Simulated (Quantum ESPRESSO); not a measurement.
# 1T-ZrS2, 1 layer: a series in biaxial strain, part 3 of 6

Wanted: a table for 1T-ZrS2, 1 layer against biaxial strain, and what can be fitted to it.

Quantum ESPRESSO 7.5; plane-wave DFT, PBE, GBRV ultrasoft pseudopotentials.

So far. Step 2 (Variable-cell relaxation of the reference):  The last row is no step: it is a fresh SCF in the final cell with a new plane-wave basis, -0 meV from the row before. Step 3 (Relaxation with pw.x, -4 %): The relaxation lowers the energy by 19 meV an atom.

## 5. Electrostatic potential, -4 %

plot_num = 11 writes the bare and Hartree potential, from which vacuum levels or, in a crystal, the mean potential are read.

File m0.pot.in:

```
&inputpp
  prefix = 'm0.scf'
  outdir = './out'
  filplot = 'm0.pot.dat'
  plot_num = 11
/
```

Run with:

```console
$ OMP_NUM_THREADS=1 mpirun -n 4 pp.x -in m0.pot.in > m0.pot.out
```

Output:

```text
[banner, memory and clock lines left out]
Program POST-PROC v.7.5 starts

          URL

     ./out/m0.scf.save/

     IMPORTANT: XC functional enforced from input :
     Exchange-correlation= PBE
                           (   1   4   3   4   0   0   0)
     Any further DFT definition will be discarded
     Please, verify this is what you really want

     negative rho (up, down):  6.268E-02 0.000E+00

     Calling punch_plot, plot_num =  11
     Writing data to file  m0.pot.dat
     Message from routine chdens:
     namelist plot not found or invalid, exiting
```

Wall time 1.4 s (4 MPI ranks of Intel Xeon Platinum 8488C (Sapphire Rapids), shared host); peak memory 0.09 GiB.

Read from the output:

| Property | Result |
| --- | --- |
| slope of the potential above | 1.84e-5 eV/Å |
| upper vacuum line continued to the top atoms, over the valence top | 6.151 eV |
| slope of the potential below | -1.45e-5 eV/Å |
| lower vacuum line continued to the bottom atoms, over the valence top | 6.151 eV |
| vacuum level at the upper face over the valence top of the mesh | 6.151 eV |
| vacuum level at the lower face over the valence top of the mesh | 6.151 eV |

Electrostatic potential energy of an electron; zero at the highest filled level of the SCF mesh. Potential energy, planar mean against z:

z (Å), potential energy, planar mean (eV) and a bar from the least value:
```
      0.0        6.2 ##############################
      0.5        6.2 ##############################
      1.0        6.2 ##############################
      1.5        6.2 ##############################
      2.0        6.2 ##############################
      2.5        6.2 ##############################
      3.0        6.2 ##############################
      3.5        6.2 ##############################
      4.0        6.2 ##############################
      4.5        6.1 ##############################
      5.0        6.1 ##############################
      5.5        6.1 ##############################
      6.0        5.9 ##############################
      6.5        4.7 ############################
      7.0       -0.8 ######################
      7.5       -9.4 #############
      8.0       -6.9 ################
      8.5       -9.4 #############
      9.0      -21.4 
      9.5      -13.6 #########
     10.0       -5.6 #################
     10.5       -9.8 #############
     11.0       -4.0 ###################
     11.5        3.8 ###########################
     12.0        5.7 #############################
     12.5        6.1 ##############################
     13.0        6.1 ##############################
     13.5        6.1 ##############################
     14.0        6.2 ##############################
     14.5        6.2 ##############################
     15.0        6.2 ##############################
     15.5        6.2 ##############################
     16.0        6.2 ##############################
     16.5        6.2 ##############################
     17.0        6.2 ##############################
     17.5        6.2 ##############################
     18.0        6.2 ##############################
```

## 6. Bands along a path, -4 %

Bands along a path place the edges.

File m0.bands.in:

```
&control
  prefix = 'm0.bands'
  outdir = './out'
  pseudo_dir = './pseudo'
  calculation = 'bands'
/
&system
  ibrav = 0
  nat = 3
  ntyp = 2
  ecutwfc = 40
  ecutrho = 200
  occupations = 'smearing'
  smearing = 'fd'
  degauss = 0.002
  nbnd = 18
/
&electrons
  conv_thr = 1e-07
  mixing_beta = 0.4
  electron_maxstep = 120
  mixing_mode = 'plain'
/
ATOMIC_SPECIES
  S   32.0600  s_pbe_v1.4.uspp.F.UPF
  Zr  91.2240  zr_pbe_v1.uspp.F.UPF
CELL_PARAMETERS angstrom
  3.53685907584000 0.00000000000000 0.00000000000000
  -1.76842953792000 3.06300980928000 0.00000000000000
  0.00000000000000 0.00000000000000 18.15080413000000
ATOMIC_POSITIONS crystal
  S   0.666666666700 0.333333333300 0.416511205800
  Zr  0.000000000000 0.000000000000 0.500000000000
  S   0.333333333300 0.666666666700 0.583488794200
K_POINTS crystal_b
4
  0.0000000000 0.0000000000 0.0000000000 12
  0.5000000000 0.0000000000 0.0000000000 12
  0.3333333333 0.3333333333 0.0000000000 12
  0.0000000000 0.0000000000 0.0000000000 1
```

Run with:

```console
$ cp -r out/m0.scf.save out/m0.bands.save
$ cp out/m0.scf.xml out/m0.bands.xml
$ OMP_NUM_THREADS=1 mpirun -n 4 pw.x -nk 4 -in m0.bands.in > m0.bands.out
```

Output:

```text
[banner, memory and clock lines left out]
Program PWSCF v.7.5 starts

          URL

     Atomic positions and unit cell read from directory:
     ./out/m0.bands.save/

     Message from routine setup:
     using ibrav=0 with symmetry is DISCOURAGED, use correct ibrav instead

     G-vector sticks info

     bravais-lattice index     =            0
     lattice parameter (alat)  =       6.6837  a.u.
     unit-cell volume          =    1326.9624 (a.u.)^3
     number of atoms/cell      =            3
     number of atomic types    =            2
     number of electrons       =        24.00
     number of Kohn-Sham states=           18
     kinetic-energy cutoff     =      40.0000  Ry
     charge density cutoff     =     200.0000  Ry
     Exchange-correlation= SLA  PW   PBE  PBE
                           (   1   4   3   4   0   0   0)

     celldm(1)=   6.683695  celldm(2)=   0.000000  celldm(3)=   0.000000
     celldm(4)=   0.000000  celldm(5)=   0.000000  celldm(6)=   0.000000

     crystal axes: (cart. coord. in units of alat)
               a(1) = (   1.000000   0.000000   0.000000 )
               a(2) = (  -0.500000   0.866025   0.000000 )
               a(3) = (   0.000000   0.000000   5.131899 )

     reciprocal axes: (cart. coord. in units 2 pi/alat)
               b(1) = (  1.000000  0.577350 -0.000000 )
               b(2) = (  0.000000  1.154701  0.000000 )
               b(3) = (  0.000000 -0.000000  0.194860 )

     PseudoPot. # 1 for S  read from file:
     ./pseudo/s_pbe_v1.4.uspp.F.UPF
     Pseudo is Ultrasoft + core correction, Zval =  6.0
     Generated by new atomic code, or converted to UPF format
     Using radial grid of  907 points,  6 beta functions with:
                l(1) =   0
                l(2) =   0
                l(3) =   1
                l(4) =   1
                l(5) =   2
                l(6) =   2
     Q(r) pseudized with  8 coefficients,  rinner =    1.300   1.300   1.300
                                                       1.300   1.300

     PseudoPot. # 2 for Zr read from file:
     ./pseudo/zr_pbe_v1.uspp.F.UPF
     Pseudo is Ultrasoft + core correction, Zval = 12.0
     Generated by new atomic code, or converted to UPF format
     Using radial grid of  887 points,  6 beta functions with:
                l(1) =   0
                l(2) =   0
                l(3) =   1
                l(4) =   1
                l(5) =   2
                l(6) =   2
     Q(r) pseudized with  6 coefficients,  rinner =    1.200   1.200   1.200
                                                       1.200   1.200

     atomic species   valence    mass     pseudopotential
     S                 6.00    32.06000     S ( 1.00)
     Zr               12.00    91.22400     Zr( 1.00)

     12 Sym. Ops., with inversion, found

   Cartesian axes

     site n.     atom                  positions (alat units)
         1        S      tau(   1) = (   0.5000000   0.2886751   2.1374935  )
         2        Zr     tau(   2) = (   0.0000000   0.0000000   2.5659496  )
         3        S      tau(   3) = (  -0.0000000   0.5773503   2.9944057  )

     number of k points=    37  Fermi-Dirac smearing, width (Ry)=  0.0020
                       cart. coord. in units 2pi/alat
        k(    1) = (   0.0000000   0.0000000   0.0000000), wk =   0.0540541
        k(    2) = (   0.0416667   0.0240563   0.0000000), wk =   0.0540541
        k(    3) = (   0.0833333   0.0481125   0.0000000), wk =   0.0540541
        k(    4) = (   0.1250000   0.0721688   0.0000000), wk =   0.0540541
        k(    5) = (   0.1666667   0.0962250   0.0000000), wk =   0.0540541
        k(    6) = (   0.2083333   0.1202813   0.0000000), wk =   0.0540541
        k(    7) = (   0.2500000   0.1443376   0.0000000), wk =   0.0540541
        k(    8) = (   0.2916667   0.1683938   0.0000000), wk =   0.0540541
        k(    9) = (   0.3333333   0.1924501   0.0000000), wk =   0.0540541
        k(   10) = (   0.3750000   0.2165064   0.0000000), wk =   0.0540541
        k(   11) = (   0.4166667   0.2405626   0.0000000), wk =   0.0540541
        k(   12) = (   0.4583333   0.2646189   0.0000000), wk =   0.0540541
        k(   13) = (   0.5000000   0.2886751   0.0000000), wk =   0.0540541
        k(   14) = (   0.4861111   0.3127314   0.0000000), wk =   0.0540541
        k(   15) = (   0.4722222   0.3367877   0.0000000), wk =   0.0540541
        k(   16) = (   0.4583333   0.3608439   0.0000000), wk =   0.0540541
        k(   17) = (   0.4444444   0.3849002   0.0000000), wk =   0.0540541
        k(   18) = (   0.4305556   0.4089564   0.0000000), wk =   0.0540541
        k(   19) = (   0.4166667   0.4330127   0.0000000), wk =   0.0540541
        k(   20) = (   0.4027778   0.4570690   0.0000000), wk =   0.0540541
        k(   21) = (   0.3888889   0.4811252   0.0000000), wk =   0.0540541
        k(   22) = (   0.3750000   0.5051815   0.0000000), wk =   0.0540541
        k(   23) = (   0.3611111   0.5292377   0.0000000), wk =   0.0540541
        k(   24) = (   0.3472222   0.5532940   0.0000000), wk =   0.0540541
        k(   25) = (   0.3333333   0.5773503   0.0000000), wk =   0.0540541
        k(   26) = (   0.3055556   0.5292377   0.0000000), wk =   0.0540541
        k(   27) = (   0.2777778   0.4811252   0.0000000), wk =   0.0540541
        k(   28) = (   0.2500000   0.4330127   0.0000000), wk =   0.0540541
        k(   29) = (   0.2222222   0.3849002   0.0000000), wk =   0.0540541
        k(   30) = (   0.1944444   0.3367877   0.0000000), wk =   0.0540541
        k(   31) = (   0.1666667   0.2886751   0.0000000), wk =   0.0540541
        k(   32) = (   0.1388889   0.2405626   0.0000000), wk =   0.0540541
        k(   33) = (   0.1111111   0.1924501   0.0000000), wk =   0.0540541
        k(   34) = (   0.0833333   0.1443376   0.0000000), wk =   0.0540541
        k(   35) = (   0.0555556   0.0962250   0.0000000), wk =   0.0540541
        k(   36) = (   0.0277778   0.0481125   0.0000000), wk =   0.0540541
        k(   37) = (   0.0000000   0.0000000   0.0000000), wk =   0.0540541

     Dense  grid:    63215 G-vectors     FFT dimensions: (  32,  32, 160)

     Smooth grid:    45445 G-vectors     FFT dimensions: (  27,  27, 144)

     The potential is recalculated from file :
     ./out/m0.bands.save/charge-density

     negative rho (up, down):  6.268E-02 0.000E+00
     Starting wfcs are   21 randomized atomic wfcs

     Band Structure Calculation
     Davidson diagonalization with overlap

     ethr =  4.17E-10,  avg # of iterations = 42.2

     End of band structure calculation

          k = 0.0000 0.0000 0.0000 (  5697 PWs)   bands (ev):

   -50.4205 -28.5193 -28.3211 -28.3211 -14.3163 -13.1858  -5.7451  -4.1296
[...]
-4.0876  -2.5957  -2.0862  -1.7817   0.1153   0.3455   0.7533   3.1636
     3.4612   4.0373

          k = 0.1250 0.0722 0.0000 (  5679 PWs)   bands (ev):

   -50.4160 -28.5069 -28.3767 -28.3330 -14.1396 -13.1945  -5.5170  -4.5709
    -4.0425  -2.5820  -2.4320  -1.9805   0.0592   0.5951   0.9135   2.9524
     3.4425   4.2319

          k = 0.1667 0.0962 0.0000 (  5667 PWs)   bands (ev):

   -50.4128 -28.4982 -28.4154 -28.3414 -14.0126 -13.1993  -5.3583  -4.7502
    -3.9932  -3.1198  -2.3216  -2.1729  -0.0537   0.8557   1.0987   2.8310
     3.4442   4.4651

          k = 0.2083 0.1203 0.0000 (  5666 PWs)   bands (ev):

   -50.4091 -28.4888 -28.4594 -28.3511 -13.8637 -13.2019  -5.2066  -4.8610
    -3.9525  -3.6525  -2.3328  -2.2984  -0.2010   1.1023   1.2900   2.8479
     3.4790   4.7307

          k = 0.2500 0.1443 0.0000 (  5656 PWs)   bands (ev):

   -50.4051 -28.5096 -28.4750 -28.3615 -13.7068 -13.1960  -5.1834  -4.8047
    -4.1304  -3.9329  -2.4450  -2.3722  -0.3590   1.3243   1.4816   3.0166
     3.5495   5.0268

          k = 0.2917 0.1684 0.0000 (  5654 PWs)   bands (ev):

   -50.4011 -28.5560 -28.4646 -28.3719 -13.5647 -13.1678  -5.2786  -4.7470
    -4.3902  -3.9404  -2.5280  -2.5059  -0.5058   1.5219   1.6773   3.3155
     3.6465   5.3307

          k = 0.3333 0.1925 0.0000 (  5662 PWs)   bands (ev):

   -50.3974 -28.5994 -28.4543 -28.3815 -13.4687 -13.0970  -5.4709  -4.8762
    -4.2750  -3.9706  -2.7262  -2.5245  -0.6297   1.6993   1.8832   3.7046
     3.7539   5.4297

          k = 0.3750 0.2165 0.0000 (  5664 PWs)   bands (ev):

   -50.3942 -28.6363 -28.4453 -28.3898 -13.4257 -12.9890  -5.7365  -4.8959
    -4.1387  -4.0116  -2.9066  -2.5174  -0.7287   1.8569   2.1003   3.8548
     4.1381   5.1919

          k = 0.4167 0.2406 0.0000 (  5678 PWs)   bands (ev):

   -50.3918 -28.6645 -28.4384 -28.3961 -13.4117 -12.8812  -5.9752  -4.8231
    -4.1115  -4.0504  -3.0051  -2.5010  -0.8035   1.9872   2.3158   3.9358
     4.5534   4.8769

          k = 0.4583 0.2646 0.0000 (  5684 PWs)   bands (ev):

   -50.3902 -28.6821 -28.4341 -28.4001 -13.4083 -12.8051  -6.1330  -4.7097
    -4.1934  -4.0774  -3.0188  -2.4869  -0.8520   2.0755   2.4929   3.9878
     4.6062   4.8447

          k = 0.5000 0.2887 0.0000 (  5670 PWs)   bands (ev):

   -50.3897 -28.6881 -28.4326 -28.4014 -13.4078 -12.7778  -6.1878  -4.6395
    -4.2616  -4.0870  -3.0118  -2.4816  -0.8691   2.1071   2.5659   4.0057
     4.5025   4.9174

          k = 0.4861 0.3127 0.0000 (  5688 PWs)   bands (ev):

   -50.3897 -28.6872 -28.4325 -28.4033 -13.4035 -12.7799  -6.1780  -4.6521
    -4.2565  -4.0805  -3.0102  -2.5328  -0.8265   2.0966   2.5522   3.9640
     4.5577   4.9133

          k = 0.4722 0.3368 0.0000 (  5686 PWs)   bands (ev):

   -50.3895 -28.6845 -28.4320 -28.4087 -13.3905 -12.7859  -6.1489  -4.6874
    -4.2414  -4.0627  -3.0065  -2.6717  -0.7127   2.0679   2.5116   3.8669
     4.6968   4.8998

          k = 0.4583 0.3608 0.0000 (  5660 PWs)   bands (ev):

   -50.3892 -28.6799 -28.4313 -28.4175 -13.3693 -12.7959  -6.1009  -4.7388
    -4.2171  -4.0365  -3.0049  -2.8688  -0.5542   2.0276   2.4455   3.7495
     4.8744   4.8889

          k = 0.4444 0.3849 0.0000 (  5670 PWs)   bands (ev):

   -50.3888 -28.6736 -28.4304 -28.4295 -13.3407 -12.8096  -6.0348  -4.7994
    -4.1854  -4.0047  -3.0982  -3.0103  -0.3720   1.9829   2.3560   3.6314
     4.8338   5.1195

          k = 0.4306 0.4090 0.0000 (  5674 PWs)   bands (ev):

   -50.3884 -28.6656 -28.4441 -28.4293 -13.3055 -12.8268  -5.9516  -4.8628
    -4.1497  -3.9686  -3.3410  -3.0276  -0.1781   1.9380   2.2464   3.5269
     4.7755   5.3804

          k = 0.4167 0.4330 0.0000 (  5676 PWs)   bands (ev):

   -50.3879 -28.6561 -28.4610 -28.4280 -13.2651 -12.8473  -5.8526  -4.9241
    -4.1191  -3.9289  -3.5783  -3.0603   0.0219   1.8930   2.1206   3.4485
     4.6972   5.6647

          k = 0.4028 0.4571 0.0000 (  5688 PWs)   bands (ev):

   -50.3874 -28.6452 -28.4795 -28.4268 -13.2210 -12.8705  -5.7394  -4.9794
    -4.1260  -3.8858  -3.7716  -3.1097   0.2254   1.8448   1.9831   3.4075
     4.5976   5.9668

          k = 0.3889 0.4811 0.0000 (  5670 PWs)   bands (ev):

   -50.3870 -28.6329 -28.4989 -28.4255 -13.1749 -12.8962  -5.6139  -5.0262
    -4.2420  -3.8456  -3.8397  -3.1748   0.4311   1.7888   1.8394   3.4113
     4.4770   6.2816

          k = 0.3750 0.5052 0.0000 (  5670 PWs)   bands (ev):

   -50.3865 -28.6195 -28.5188 -28.4244 -13.1286 -12.9237  -5.4784  -5.0625
    -4.4361  -3.8285  -3.7917  -3.2518   0.6372   1.6960   1.7222   3.4625
     4.3374   6.6042

          k = 0.3611 0.5292 0.0000 (  5659 PWs)   bands (ev):

   -50.3862 -28.6051 -28.5384 -28.4235 -13.0845 -12.9524  -5.3361  -5.0876
    -4.6386  -3.7879  -3.7452  -3.3333   0.8384   1.5626   1.6454   3.5578
     4.1825   6.7352

          k = 0.3472 0.5533 0.0000 (  5683 PWs)   bands (ev):

   -50.3859 -28.5899 -28.5570 -28.4230 -13.0446 -12.9819  -5.1943  -5.1011
    -4.8215  -3.7463  -3.7107  -3.4041   1.0143   1.4629   1.5606   3.6897
     4.0174   6.7528

          k = 0.3333 0.5774 0.0000 (  5679 PWs)   bands (ev):

   -50.3859 -28.5740 -28.5740 -28.4227 -13.0113 -13.0113  -5.1039  -5.1039
    -4.9277  -3.7125  -3.7125  -3.4343   1.0920   1.4712   1.4712   3.8485
     3.8485   6.7574

          k = 0.3056 0.5292 0.0000 (  5673 PWs)   bands (ev):

   -50.3862 -28.6014 -28.5412 -28.4237 -13.0679 -12.9731  -5.2933  -5.0845
    -4.6856  -3.8315  -3.6878  -3.3434   0.9562   1.2887   1.7992   3.5274
     4.2014   6.7403

          k = 0.2778 0.4811 0.0000 (  5679 PWs)   bands (ev):

   -50.3875 -28.6166 -28.5079 -28.4269 -13.1176 -12.9844  -5.4234  -5.0535
    -4.3909  -3.9440  -3.7361  -3.1692   0.7876   1.1116   2.1323   3.2777
     4.5073   6.6592

          k = 0.2500 0.4330 0.0000 (  5639 PWs)   bands (ev):

   -50.3897 -28.6176 -28.4759 -28.4322 -13.1573 -13.0525  -5.4184  -5.0425
    -4.1567  -3.9544  -3.8346  -2.9625   0.6423   0.9465   2.3238   3.1265
     4.6142   6.4442

          k = 0.2222 0.3849 0.0000 (  5651 PWs)   bands (ev):

   -50.3929 -28.6035 -28.4512 -28.4346 -13.1854 -13.1749  -5.2787  -5.0592
    -4.1744  -3.8365  -3.8001  -2.7413   0.5142   0.7988   2.3681   3.0131
     4.4262   6.1384

          k = 0.1944 0.3368 0.0000 (  5655 PWs)   bands (ev):

   -50.3968 -28.5753 -28.4551 -28.4134 -13.3404 -13.2020  -5.0750  -5.0261
    -4.3907  -3.6709  -3.6114  -2.5271   0.4102   0.6761   2.2826   2.9268
     4.0412   5.7454

          k = 0.1667 0.2887 0.0000 (  5659 PWs)   bands (ev):

   -50.4013 -28.5357 -28.4666 -28.3893 -13.5319 -13.2087  -5.0563  -4.7965
    -4.5388  -3.5788  -3.3117  -2.3504   0.3452   0.5859   2.0446   2.9503
     3.6041   5.3402

          k = 0.1389 0.2406 0.0000 (  5665 PWs)   bands (ev):

   -50.4060 -28.4886 -28.4794 -28.3684 -13.7309 -13.2082  -4.9852  -4.9829
    -4.2600  -3.4767  -2.9645  -2.2472   0.3212   0.5243   1.7258   3.0569
     3.2221   4.9658

          k = 0.1111 0.1925 0.0000 (  5671 PWs)   bands (ev):

   -50.4105 -28.4919 -28.4390 -28.3512 -13.9199 -13.2035  -5.2295  -4.8482
    -4.0592  -3.2036  -2.5958  -2.2422   0.3217   0.4626   1.3948   2.9863
     3.1922   4.6339

          k = 0.0833 0.1443 0.0000 (  5697 PWs)   bands (ev):

   -50.4146 -28.5030 -28.3925 -28.3380 -14.0836 -13.1971  -5.4431  -4.6575
    -4.0384  -2.7293  -2.3738  -2.1984   0.3202   0.3647   1.0824   2.9569
     3.3218   4.3437

          k = 0.0556 0.0962 0.0000 (  5689 PWs)   bands (ev):

   -50.4177 -28.5118 -28.3546 -28.3286 -14.2098 -13.1912  -5.6071  -4.4324
    -4.0775  -2.5415  -2.2009  -1.8817   0.2349   0.2790   0.8188   3.1152
     3.4215   4.0965

          k = 0.0278 0.0481 0.0000 (  5693 PWs)   bands (ev):

   -50.4198 -28.5174 -28.3298 -28.3230 -14.2892 -13.1872  -5.7100  -4.2236
    -4.1152  -2.7327  -1.7495  -1.6435   0.1207   0.1615   0.6634   3.3575
     3.4772   3.9180

          k = 0.0000 0.0000 0.0000 (  5697 PWs)   bands (ev):

   -50.4205 -28.5193 -28.3211 -28.3211 -14.3163 -13.1858  -5.7451  -4.1296
    -4.1296  -2.8230  -1.5539  -1.5539   0.0745   0.0745   0.6222   3.4921
     3.4921   3.8527

     XML data file, pseudopotentials, collected wavefunctions

                                        0.00s GPU  (     452 calls)
```

Elapsed: 12 s, on 4 MPI ranks; peak memory 0.35 GiB.

Numbers from this step:

* conduction bottom, on the run's zero: -0.8691 eV

Band numbers count within the set of bands kept for display. The electronic bands at the labelled points (eV, zero at the highest filled level of the SCF mesh; v1 is the highest filled band, c1 the lowest empty one):

```tsv
point	v4	v3	v2	v1	c1	c2	c3	c4
Γ	-2.58	-1.27	0.00	0.00	1.63	1.63	2.18	5.05
halfway	-2.58	-2.38	-0.89	-0.82	1.19	2.88	3.04	4.57
M	-2.71	-2.53	-1.46	-0.93	0.68	3.66	4.12	5.56
halfway	-2.57	-2.38	-2.02	-1.51	1.58	3.45	3.67	5.00
K	-3.37	-2.16	-2.16	-1.88	2.65	3.02	3.02	5.40
halfway	-2.99	-2.03	-1.76	-0.80	1.90	2.14	3.60	4.50
Γ	-2.58	-1.27	0.00	0.00	1.63	1.63	2.18	5.05
```

Along this path the valence top lies at Γ and the conduction bottom at M.

(Continued in part 4 of 6.)

[Logs are printed without paths, hosts, clocks, repeated set-up lines and the standing remarks that a program may print on its own settings, such as how far it seeks lower states.]

[Hosts, paths, dates, database ids (printed as entryN), source tags and the programs' standing remarks are cut or masked in the printed files.]

[Maps of the electrostatic potential energy from the unnamed code leave out the sawtooth potential of an applied field or a dipole correction, so their vacuum need not be flat; planar profiles and work functions include it.]
